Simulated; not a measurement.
## Simulated STM of Mo(210)

What would an STM show on Mo(210) at several biases?

Main program and level: unnamed code; plane-wave DFT, PBE, built-in PAW, in the first sound run; inputs show where later runs differ.

### 1. The structure

The cell holds 13 atoms: 13 Mo. Cell: a = 3.150 Å, b = 7.044 Å, c = 25.452 Å, α = 90.0°, β = 90.0°, γ = 90.0°. Vacuum lies along c.

### 2. Relaxing the slab

The structure is relaxed first, because levels and dipoles at a surface follow the positions of the outer atoms.

File input.yaml:

```yaml
crystal:
  lattice:
    - [3.15, 0.0, 0.0]
    - [0.0, 7.04361413, 0.0]
    - [0.0, 0.0, 25.4523369549]
  atoms:
    - { symbol: Mo, position: [0.5, 0.1, 0.3339575464] }
    - { symbol: Mo, position: [0.0, 0.8, 0.3616312887] }
    - { symbol: Mo, position: [0.5, 0.5, 0.3893050309] }
    - { symbol: Mo, position: [0.0, 0.2, 0.4169787732] }
    - { symbol: Mo, position: [0.5, 0.9, 0.4446525155] }
    - { symbol: Mo, position: [0.0, 0.6, 0.4723262577] }
    - { symbol: Mo, position: [0.5, 0.3, 0.5] }
    - { symbol: Mo, position: [0.0, 0.0, 0.5276737423] }
    - { symbol: Mo, position: [0.5, 0.7, 0.5553474845] }
    - { symbol: Mo, position: [0.0, 0.4, 0.5830212268] }
    - { symbol: Mo, position: [0.5, 0.1, 0.6106949691] }
    - { symbol: Mo, position: [0.0, 0.8, 0.6383687113] }
    - { symbol: Mo, position: [0.5, 0.5, 0.6660424536] }
kpoints:
  mp_grid: { grid: [9, 4, 1] }
hamiltonian:
  xc: pbe
scf:
  occupations: { method: fermi_dirac, width: 0.1 }
  convergence: { dr2_threshold: 1.0e-08 }
efield:
  axis: 3
  dipole_correction: true
  ramp_position: 0.97
  ramp_width: 0.06
relax:
  f_tol: 0.015
  max_steps: 90
  constraints: [{ sites: [0, 1, 2, 3] }]
output:
  write_potential: true
  write_density: true
  volumetric_format: npy
```

Started as:

```console
dft run input.yaml --threads 4 --pin off --max-ram 6144MiB --backend cpu --events-out ev --progress --plain --runs-dir out
```

Numbers of over 12 decimals in the logs are rounded to 6 here.

Output:

```text
Engine: dft, x86_64-unknown-linux-gnu
Pseudopotentials: kind: paw
Pseudopotential: Mo, paw, valence charge 14, recommended cutoff 420 eV (normal), Mo.paw
Functional definition: PBE
  parameter kappa = 0.804
  parameter beta = 0.066725
  exchange = pbe_x(kappa = kappa, mu = beta*pi^2/3)
  correlation = pbe_c(beta = beta)
Crystal: 13 atoms, lattice volume = 564.721 Å³
Basis set: ecut = 420 eV, 11041 PW (Γ), exchange–correlation on 48×96×360 points (8 copies of the dense FFT grid, shifted against one another)
Bands: 110, of which v1, the nominal top of the filled ones, is band 91 counted from 1 (90 counted from 0)
Symmetry: 2 space group operations
k-points: 15 of 36 (time reversal used)
Non-local potential: Mo, projectors of the file, l = 0: 3, l = 1: 2, l = 2: 2, l = 3: 1
PAW form: soft (Blöchl's): semilocal exchange-correlation on the pseudo side does not see the compensation charge
PAW one-centre angular grid: Mo, 590 points (default); XC on 64 Gauss nodes
Initial density: superposition of atomic densities (neutral atoms: chi_scale 0, normalization atom), corrected by the library's trained network
Initial wavefunctions: pseudopotential atomic-orbital guess
Functional: x = pbe(κ = 0.804, μ = 0.219515), c = pbe(β = 0.066725)
SCF iter   1: F=—  HF=-64419.238154 eV  |F-HF|=—  |Δ(HF+E_count)|=         —  Δρ=6.55e-3  dr2=9.69e-1  ethr=1.77e-3  p=0.000 e·Å  D=1.45e-13 V/Å  ΔV_dip=-0.00 eV  dr2_dipole=1.36e-11  V_vac-E_F(+/−)=4.15/4.15 eV  ⟨swp⟩=8.9  Hψ=7981  notcnv=0
efield: sawtooth ramp at fractional position 0.9700 (set: `efield.ramp_position`, or a place that a band, a saddle search or an elastic batch's reference lends), width 0.0600; the density the first Hamiltonian is built on has a dipole p = 0.000 e·Å; the dipole correction subtracts the counter field D = 1.45e-13 V/Å, which shifts the + side's vacuum level by -0.00 eV against the − side's; the planar-averaged density in the ramp window peaks in size at 3.5e-6 e/Å³
preconditioner: auto → LDOS  [metal: Δε(μ)=0.007 eV  Ē_g=3.675 eV  σ=0.100 eV  W_gap=0.02  n_scr=112 (ndim 8)  ℏωp=13.8 eV  f_vac=0.556  D(μ)=13.02/eV (n_scr^D=70)  β→1.0]
SCF iter   2: F=—  HF=-64419.208950 eV  |F-HF|=—  |Δ(HF+E_count)|=   2.92e-2  Δρ=2.55e-3  dr2=7.00e-2  ethr=5.33e-4  p=-0.000 e·Å  D=-7.62e-6 V/Å  ΔV_dip=0.00 eV  dr2_dipole=4.74e-8  V_vac-E_F(+/−)=4.08/4.08 eV  ⟨swp⟩=1.9  Hψ=2005  notcnv=0
SCF iter   3: F=—  HF=-64419.204069 eV  |F-HF|=—  |Δ(HF+E_count)|=   4.88e-3  Δρ=9.16e-4  dr2=1.02e-2  ethr=3.85e-5  p=0.000 e·Å  D=5.25e-6 V/Å  ΔV_dip=-0.00 eV  dr2_dipole=3.76e-9  V_vac-E_F(+/−)=4.08/4.08 eV  ⟨swp⟩=2.0  Hψ=2278  notcnv=0
SCF iter   4: F=—  HF=-64419.203203 eV  |F-HF|=—  |Δ(HF+E_count)|=   8.66e-4  Δρ=2.23e-4  dr2=5.78e-4  ethr=5.59e-6  p=0.000 e·Å  D=3.10e-8 V/Å  ΔV_dip=-0.00 eV  dr2_dipole=1.57e-11  V_vac-E_F(+/−)=4.07/4.07 eV  ⟨swp⟩=2.1  Hψ=2311  notcnv=0
SCF iter   5: F=—  HF=-64419.203210 eV  |F-HF|=—  |Δ(HF+E_count)|=   6.94e-6  Δρ=7.12e-5  dr2=4.99e-5  ethr=3.17e-7  p=-0.000 e·Å  D=-3.24e-7 V/Å  ΔV_dip=0.00 eV  dr2_dipole=1.28e-9  V_vac-E_F(+/−)=4.07/4.07 eV  ⟨swp⟩=3.1  Hψ=2520  notcnv=0
SCF iter   6: F=—  HF=-64419.203270 eV  |F-HF|=—  |Δ(HF+E_count)|=   6.03e-5  Δρ=2.42e-5  dr2=5.91e-6  ethr=2.74e-8  p=0.000 e·Å  D=3.13e-7 V/Å  ΔV_dip=-0.00 eV  dr2_dipole=6.64e-10  V_vac-E_F(+/−)=4.07/4.07 eV  ⟨swp⟩=2.3  Hψ=2251  notcnv=0
SCF iter   7: F=—  HF=-64419.203607 eV  |F-HF|=—  |Δ(HF+E_count)|=   3.37e-4  Δρ=7.74e-6  dr2=7.09e-7  ethr=3.25e-9  p=-0.000 e·Å  D=-1.60e-7 V/Å  ΔV_dip=0.00 eV  dr2_dipole=1.25e-11  V_vac-E_F(+/−)=4.06/4.06 eV  ⟨swp⟩=2.7  Hψ=2953  notcnv=0
SCF iter   8: F=—  HF=-64419.203608 eV  |F-HF|=—  |Δ(HF+E_count)|=   4.68e-7  Δρ=2.97e-6  dr2=8.22e-8  ethr=3.89e-10  p=0.000 e·Å  D=1.76e-8 V/Å  ΔV_dip=-0.00 eV  dr2_dipole=1.19e-12  V_vac-E_F(+/−)=4.06/4.06 eV  ⟨swp⟩=2.7  Hψ=3035  notcnv=0
SCF iter   9: F=-64419.203608 eV  HF=-64419.203608 eV  |F-HF|=2.43e-8  |Δ(HF+E_count)|=   1.67e-7  Δρ=1.05e-6  dr2=9.33e-9  ethr=5.49e-12  p=-0.000 e·Å  D=-8.87e-9 V/Å  ΔV_dip=0.00 eV  dr2_dipole=4.72e-13  V_vac-E_F(+/−)=4.06/4.06 eV  ⟨swp⟩=11.1  Hψ=12420  notcnv=0
SCF 1 converged in 9 iterations: F = -64419.203608 eV  dr2 = 9.33e-9
  greatest PAW one-centre occupation: 0.998 electrons in one spin orbital (limit 2), on the Mo atom at site 0 (counted from 0), in its partial waves of l = 0
relax step   1: F+E_penalty+E_count = -64419.20360801 eV  Δ(F+E_penalty+E_count) = +0.000e0 eV  max|allowed force component| = 1.692e0 eV/Å  Δτ_max = 0.0000 Å  (9 SCF iters, accepted)
Initial density: handed on by an earlier stage of this run
Initial wavefunctions: those handed on with the density
iter 1 solved again at ethr=3.45e-4 eV; its pass at ethr=3.10e-3 eV (dr2=6.29e-1 eV) is discarded
SCF iter   1: F=—  HF=-64419.495892 eV  |F-HF|=—  |Δ(HF+E_count)|=         —  Δρ=8.09e-3  dr2=7.11e-1  ethr=3.45e-4  p=-0.000 e·Å  D=-1.97e-7 V/Å  ΔV_dip=0.00 eV  dr2_dipole=3.80e-2  V_vac-E_F(+/−)=4.08/4.08 eV  ⟨swp⟩=1.9  Hψ=5602  notcnv=0
efield: sawtooth ramp at fractional position 0.9700 (set: `efield.ramp_position`, or a place that a band, a saddle search or an elastic batch's reference lends), width 0.0600; the density the first Hamiltonian is built on has a dipole p = -0.000 e·Å; the dipole correction subtracts the counter field D = -1.97e-7 V/Å, which shifts the + side's vacuum level by +0.00 eV against the − side's; the planar-averaged density in the ramp window peaks in size at 1.8e-6 e/Å³
eigensolver tolerance schedule calibrated: the retry pair's looser diagonalisation under-reported the residual by θ = 0.12 (0.12/decade); ethr = c·dr2/N_el runs at the constant in force after the calibration composes with the one it found (an armed cap, an earlier calibration), c = 6.8e-2
preconditioner: auto → LDOS  [metal: Δε(μ)=0.009 eV  Ē_g=3.749 eV  σ=0.100 eV  W_gap=0.02  n_scr=112 (ndim 8)  ℏωp=13.8 eV  f_vac=0.561  D(μ)=13.33/eV (n_scr^D=74)  β→1.0]
SCF iter   2: F=—  HF=-64419.473100 eV  |F-HF|=—  |Δ(HF+E_count)|=   2.28e-2  Δρ=3.97e-3  dr2=2.62e-1  ethr=2.65e-4  p=-0.001 e·Å  D=-3.62e-4 V/Å  ΔV_dip=0.01 eV  dr2_dipole=1.38e-3  V_vac-E_F(+/−)=4.05/4.04 eV  ⟨swp⟩=3.4  Hψ=3063  notcnv=0
SCF iter   3: F=—  HF=-64419.448656 eV  |F-HF|=—  |Δ(HF+E_count)|=   2.44e-2  Δρ=1.49e-3  dr2=3.32e-2  ethr=9.77e-5  p=-0.007 e·Å  D=-2.17e-3 V/Å  ΔV_dip=0.06 eV  dr2_dipole=3.20e-5  V_vac-E_F(+/−)=4.11/4.05 eV  ⟨swp⟩=2.6  Hψ=2850  notcnv=0
[...]
SCF iter  10: F=-64419.478623 eV  HF=-64419.478623 eV  |F-HF|=5.02e-9  |Δ(HF+E_count)|=   1.02e-8  Δρ=5.55e-7  dr2=4.11e-9  ethr=5.49e-12  p=-0.008 e·Å  D=-2.71e-3 V/Å  ΔV_dip=0.07 eV  dr2_dipole=4.96e-10  V_vac-E_F(+/−)=4.11/4.04 eV  ⟨swp⟩=10.1  Hψ=11707  notcnv=0
SCF 3 converged in 10 iterations: F = -64419.478623 eV  dr2 = 4.11e-9
  greatest PAW one-centre occupation: 0.998 electrons in one spin orbital (limit 2), on the Mo atom at site 12 (counted from 0), in its partial waves of l = 0
relax step   3: F+E_penalty+E_count = -64419.47862252 eV  Δ(F+E_penalty+E_count) = -3.376e-2 eV  max|allowed force component| = 2.068e-1 eV/Å  Δτ_max = 0.1176 Å  (10 SCF iters, accepted)
[...]
relax step   4: F+E_penalty+E_count = -64419.49086022 eV  Δ(F+E_penalty+E_count) = -1.224e-2 eV  max|allowed force component| = 5.535e-2 eV/Å  Δτ_max = 0.0456 Å  (9 SCF iters, accepted)
SCF iter   1: F=—  HF=-64419.491973 eV  |F-HF|=—  |Δ(HF+E_count)|=         —  Δρ=7.87e-4  dr2=7.00e-3  ethr=5.81e-5  p=-0.009 e·Å  D=-2.94e-3 V/Å  ΔV_dip=0.07 eV  dr2_dipole=5.13e-5  V_vac-E_F(+/−)=4.12/4.04 eV  ⟨swp⟩=2.1  Hψ=2583  notcnv=0
efield: sawtooth ramp at fractional position 0.9700 (set: `efield.ramp_position`, or a place that a band, a saddle search or an elastic batch's reference lends), width 0.0600; the density the first Hamiltonian is built on has a dipole p = -0.009 e·Å; the dipole correction subtracts the counter field D = -2.94e-3 V/Å, which shifts the + side's vacuum level by +0.07 eV against the − side's; the planar-averaged density in the ramp window peaks in size at 1.3e-6 e/Å³
preconditioner: auto → LDOS  [metal: Δε(μ)=0.003 eV  Ē_g=3.764 eV  σ=0.100 eV  W_gap=0.01  n_scr=112 (ndim 8)  ℏωp=13.8 eV  f_vac=0.562  D(μ)=13.19/eV (n_scr^D=74)  β→1.0]
SCF iter   2: F=—  HF=-64419.491598 eV  |F-HF|=—  |Δ(HF+E_count)|=   3.74e-4  Δρ=4.06e-4  dr2=2.06e-3  ethr=3.84e-6  p=-0.010 e·Å  D=-3.22e-3 V/Å  ΔV_dip=0.08 eV  dr2_dipole=1.75e-5  V_vac-E_F(+/−)=4.12/4.04 eV  ⟨swp⟩=2.0  Hψ=2448  notcnv=0
SCF iter   3: F=—  HF=-64419.491461 eV  |F-HF|=—  |Δ(HF+E_count)|=   1.37e-4  Δρ=1.51e-4  dr2=3.10e-4  ethr=1.13e-6  p=-0.010 e·Å  D=-3.17e-3 V/Å  ΔV_dip=0.08 eV  dr2_dipole=1.56e-6  V_vac-E_F(+/−)=4.12/4.04 eV  ⟨swp⟩=2.3  Hψ=2579  notcnv=0
SCF iter   4: F=—  HF=-64419.491419 eV  |F-HF|=—  |Δ(HF+E_count)|=   4.22e-5  Δρ=2.66e-5  dr2=8.52e-6  ethr=1.70e-7  p=-0.010 e·Å  D=-3.21e-3 V/Å  ΔV_dip=0.08 eV  dr2_dipole=2.46e-7  V_vac-E_F(+/−)=4.12/4.04 eV  ⟨swp⟩=3.1  Hψ=2740  notcnv=0
SCF iter   5: F=—  HF=-64419.491798 eV  |F-HF|=—  |Δ(HF+E_count)|=   3.79e-4  Δρ=7.85e-6  dr2=5.78e-7  ethr=4.68e-9  p=-0.010 e·Å  D=-3.23e-3 V/Å  ΔV_dip=0.08 eV  dr2_dipole=1.59e-8  V_vac-E_F(+/−)=4.12/4.04 eV  ⟨swp⟩=2.6  Hψ=3003  notcnv=0
SCF iter   6: F=—  HF=-64419.491798 eV  |F-HF|=—  |Δ(HF+E_count)|=   4.98e-7  Δρ=3.07e-6  dr2=1.02e-7  ethr=3.17e-10  p=-0.010 e·Å  D=-3.24e-3 V/Å  ΔV_dip=0.08 eV  dr2_dipole=5.16e-10  V_vac-E_F(+/−)=4.12/4.04 eV  ⟨swp⟩=2.7  Hψ=2903  notcnv=0
SCF iter   7: F=-64419.491798 eV  HF=-64419.491798 eV  |F-HF|=1.67e-8  |Δ(HF+E_count)|=   5.46e-8  Δρ=8.81e-7  dr2=7.01e-9  ethr=5.49e-12  p=-0.010 e·Å  D=-3.24e-3 V/Å  ΔV_dip=0.08 eV  dr2_dipole=1.84e-12  V_vac-E_F(+/−)=4.12/4.04 eV  ⟨swp⟩=8.1  Hψ=12982  notcnv=0
SCF 5 converged in 7 iterations: F = -64419.491798 eV  dr2 = 7.01e-9
relax step   5: F+E_penalty+E_count = -64419.49179828 eV  Δ(F+E_penalty+E_count) = -9.381e-4 eV  max|allowed force component| = 1.466e-2 eV/Å  Δτ_max = 0.0166 Å  (7 SCF iters, accepted)
NSCF: frozen V_eff on 15 k-points
the band table was solved once a step of the walk had ended and its energy, with any forces and stress, was formed, with the checks that follow a solve (7118 applications of the Hamiltonian). They found nothing against the state; the energy, forces and stress were not computed again (output.eigenvalues in the input reference)
WARN: The input density's exchange-correlation potential varies sharply where the density is thin. Do not read a vacuum level from v_tot or v_xc, or from such a field of the output density. On a cell that repeats whose density bears no net charge and no dipole along the vacuum's axis use v_es (v_loc + v_h of the components); under efield.dipole_correction with no amplitude use v_es + v_field, which holds any external [...]
SCF converged after 7 iterations
Free energy (F): -64419.491798 eV
Harris-Foulkes:  -64419.491798 eV  (|F-HF|=1.67e-8)
Internal energy: -64419.059124 eV  (E = F + TS)
E sigma→0 (E₀):  -64419.275461 eV
Entropy (-TS):   -0.432674 eV (-33.283 meV/atom)
Fermi energy:    5.028572 eV
Dipole field:    D = -0.003241 V/Å  (p = -0.010114 e·Å, saw-weighted, corrected)
Work function:   Φ+ = 4.1239 eV   Φ− = 4.0414 eV
Levels:          The Fermi level and band energies are counted from a zero that moves with the ramp; work functions are not
--- Per-component energies (eV) ---
  E_band       = -3606.718967
  E_kinetic    = 5717.583261
  E_local      = -247182.640497  (includes V_loc(G=0)·N_el)
  E_nonlocal   = 1864.400171
  E_hartree    = 120414.560537
  E_xc         = -2373.830692
  E_vxc        = -2961.347880  (∫ρ·V_xc dr)
  E_paw        = -41618.136241  (= ΣΔE_a)
  E_vpaw       = -1873.826419  (= ΣTr[D̂ρ^β])
  E_aug_tail   = 0.000554  (compensation charges beyond the density's cutoff)
  E_efield     = 0.000016  (sawtooth field / dipole correction)
  E_vefield    = -0.019711  (∫n·V_field dr)
  E_ewald      = 98759.003766
  E_smearing   = -0.432674  (= −TS)
  E_closure    = -0.000000  (closes the sum)
  Σ components = -64419.491798   (vs F -64419.491798, Δ=0.00e0)
--- Forces (eV/Å), atoms counted from 1 ---
  atom   1  Mo     0.00000000    -0.52677188     1.56485297
  atom   2  Mo     0.00000000     0.80320488     0.00799093
  atom   3  Mo     0.00000000    -0.11279276    -0.46518791
  atom   4  Mo     0.00000000    -0.16198934    -1.09543744
  atom   5  Mo     0.00000000    -0.00048810    -0.00961240
  atom   6  Mo     0.00000000    -0.00068010    -0.00941125
  atom   7  Mo     0.00000000     0.00405377     0.00956939
  atom   8  Mo     0.00000000     0.01013997    -0.00033635
  atom   9  Mo     0.00000000    -0.00053063    -0.01120239
  atom  10  Mo     0.00000000    -0.00619661    -0.00774064
  atom  11  Mo     0.00000000     0.01459575    -0.00331763
  atom  12  Mo     0.00000000    -0.00788850     0.00888976
  atom  13  Mo     0.00000000    -0.01465797     0.01093523
  max |Σ_I F_I| component: 7.73e-6 eV/Å
--- Band table (eV; the first three rows and the last of 15) ---
  k-point 0: bands = [... 87 lower, 4.3177, 4.6414, 4.7337, 4.8245, 5.0299, 5.0859, 5.1888, 5.2058, ... 15 higher]
  k-point 1: bands = [... 87 lower, 4.4754, 4.4958, 4.7207, 4.9625, 4.9628, 5.1153, 5.2855, 5.3171, ... 15 higher]
  k-point 2: bands = [... 87 lower, 4.5727, 4.6181, 4.8838, 4.9461, 5.1900, 5.2762, 5.3304, 5.3446, ... 15 higher]
  k-point 14: bands = [... 87 lower, 4.9244, 5.0100, 5.0705, 5.2183, 5.4250, 5.5333, 5.7038, 5.7676, ... 15 higher]
--- Relaxed structure (5 steps of the walk, 5 accepted, 0 SCFs on fresh bases) ---
  F+E_penalty+E_count = -64419.49179828 eV   max|allowed force component| = 1.466e-2 eV/Å
  atoms:
    - { symbol: Mo, position: [0.5, 0.1, 0.333958] }
    - { symbol: Mo, position: [0.0, 0.8, 0.3616312887] }
    - { symbol: Mo, position: [0.5, 0.5, 0.389305] }
    - { symbol: Mo, position: [0.0, 0.2, 0.4169787732] }
    - { symbol: Mo, position: [0.5, 0.898382, 0.442056] }
    - { symbol: Mo, position: [0.0, 0.597483, 0.470730] }
    - { symbol: Mo, position: [0.5, 0.298250, 0.499572] }
    - { symbol: Mo, position: [0.0, -0.000151039, 0.527795] }
    - { symbol: Mo, position: [0.5, 0.702194, 0.553295] }
    - { symbol: Mo, position: [0.0, 0.396532, 0.583667] }
    - { symbol: Mo, position: [0.5, 0.095483, 0.610325] }
    - { symbol: Mo, position: [0.0, 0.791623, 0.635566] }
    - { symbol: Mo, position: [0.5, 0.514248, 0.658024] }
```

Wall time 39 s (4 threads of AMD EPYC 9R45, shared host); peak memory 1.8 GiB; 2.6 min of CPU time.

Step by step:

```tsv
step	energy less that of the first step (eV)	largest force component (eV/Å)
1	0.0000	1.6916
2	-0.2413	0.8721
3	-0.2750	0.2068
4	-0.2873	0.0554
5	-0.2882	0.0147
```

Forces are held to the 2 operations that the run works with; a distortion that breaks them can't arise in this run.

The atoms that moved most (Å):

```tsv
atom	dx	dy	dz	length
Mo13	0.000	0.100	-0.204	0.227
Mo12	0.000	-0.059	-0.071	0.093
Mo5	0.000	-0.011	-0.066	0.067
Mo9	0.000	0.015	-0.052	0.054
Mo6	0.000	-0.018	-0.041	0.044
Mo11	0.000	-0.032	-0.009	0.033
Mo10	0.000	-0.024	0.016	0.029
Mo7	0.000	-0.012	-0.011	0.016
```

This step gave:

```
energy at zero smearing        : -64419.2755 eV
work function, upper face      : 4.124 eV
work function, lower face      : 4.041 eV
dipole along the normal        : -0.01011 e·Å
step between the vacuum levels : 0.08248 eV
```

The relaxation took 5 steps and lowered the energy by 0.29 eV; the largest force on the free atoms ends at 0.015 eV/Å.

The work function of the upper face is 4.12 eV.

(Part 1 of 3 ends here.)

[Logs are printed without paths, hosts, clocks, repeated set-up lines and the standing remarks that a program may print on its own settings, such as how far it seeks lower states.]

[Hosts, paths, dates, database ids (printed as entryN), source tags and the programs' standing remarks are cut or masked in the printed files.]
